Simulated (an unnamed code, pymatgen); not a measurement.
## From a powder pattern to the unit cell

Radiation: Co Kα (mean) X-rays, λ = 1.79026 Å. One phase. Its formula is NaMnBr3.

The pattern is calculated, not measured: kinematic powder X-ray diffraction, neutral independent atoms without anomalous dispersion, Lorentz-polarisation factor of an unpolarised beam without monochromator (pymatgen; no thermal factor). Listed are lines of intensity 1 or more between 5° and 130°.

```csv
2θ (°),d (Å),I
19.741,5.2217,74.9
34.545,3.0147,86.3
40.101,2.6108,100.0
45.079,2.3352,34.5
58.007,1.8461,67.1
61.898,1.7406,16.6
69.299,1.5744,35.1
72.860,1.5074,22.8
76.353,1.4482,7.3
86.582,1.3054,11.2
89.952,1.2664,10.3
96.702,1.1979,17.5
100.106,1.1676,36.7
103.547,1.1395,8.9
114.241,1.0659,36.4
117.992,1.0443,5.9
125.937,1.0049,25.9
```

Find the lattice, the cell and the symmetry.

Take 1/d² = (2 sin θ/λ)² for each line. The values are whole multiples N of one number, 0.036676 Å⁻², so the metric is cubic with N = h² + k² + l².

| 2θ (°) | 1/d² (Å⁻²) | N | hkl | a = d√N (Å) |
| --- | --- | --- | --- | --- |
| 19.741 | 0.03667 | 1 | 100 | 5.2218 |
| 34.545 | 0.11003 | 3 | 111 | 5.2217 |
| 40.101 | 0.14670 | 4 | 200 | 5.2217 |
| 45.079 | 0.18338 | 5 | 210 | 5.2217 |
| 58.007 | 0.29340 | 8 | 220 | 5.2217 |
| 61.898 | 0.33008 | 9 | 221, 300 | 5.2217 |
| 69.299 | 0.40343 | 11 | 311 | 5.2217 |
| 72.860 | 0.44012 | 12 | 222 | 5.2216 |
| 76.353 | 0.47679 | 13 | 320 | 5.2217 |
| 86.582 | 0.58681 | 16 | 400 | 5.2217 |
| 89.952 | 0.62350 | 17 | 410, 322 | 5.2216 |
| 96.702 | 0.69685 | 19 | 331 | 5.2217 |
| 100.106 | 0.73352 | 20 | 420 | 5.2217 |
| 103.547 | 0.77019 | 21 | 421 | 5.2217 |
| 114.241 | 0.88023 | 24 | 422 | 5.2217 |
| 117.992 | 0.91690 | 25 | 430, 500 | 5.2217 |
| 125.937 | 0.99025 | 27 | 511, 333 | 5.2217 |

Cell: a = 5.2217 Å; volume 142.4 Å³.

In the true structure no condition holds for general hkl: the lattice is primitive. The space group sets no further condition on zones or rows. Absences alone leave P23, Pm-3, P432, P-43m and Pm-3m; intensities must choose among them.

In the model, 1 formula unit of NaMnBr3 fills the cell, 28.5 Å³ a site, density 3.70 g/cm³.

The pattern was computed from this structure, NaMnBr3, Pm-3m (no. 221):

```csv
site,atom,x,y,z
3c,Br,0,1/2,1/2
1b,Mn,1/2,1/2,1/2
1a,Na,0,0,0
```

A made-up structure: cell and coordinates come from a PBEsol relaxation of a made-up starting structure.

Wall times of the underlying runs (NaMnBr3), all on 4 threads of Arm Neoverse V2, shared host:

| program | run | level | atoms | k-mesh | cutoff | wall time |
| --- | --- | --- | --- | --- | --- | --- |
| pymatgen | X-ray powder pattern | – | – | – | – | 1.2 s |
| unnamed code | cell relaxation | PBEsol, spin-polarised | 5 | 5×5×5 | 420 eV | 7.7 s |

[Logs are printed without paths, hosts, clocks, repeated set-up lines and the standing remarks that a program may print on its own settings, such as how far it seeks lower states.]

[A formula made up here can match a known compound.]
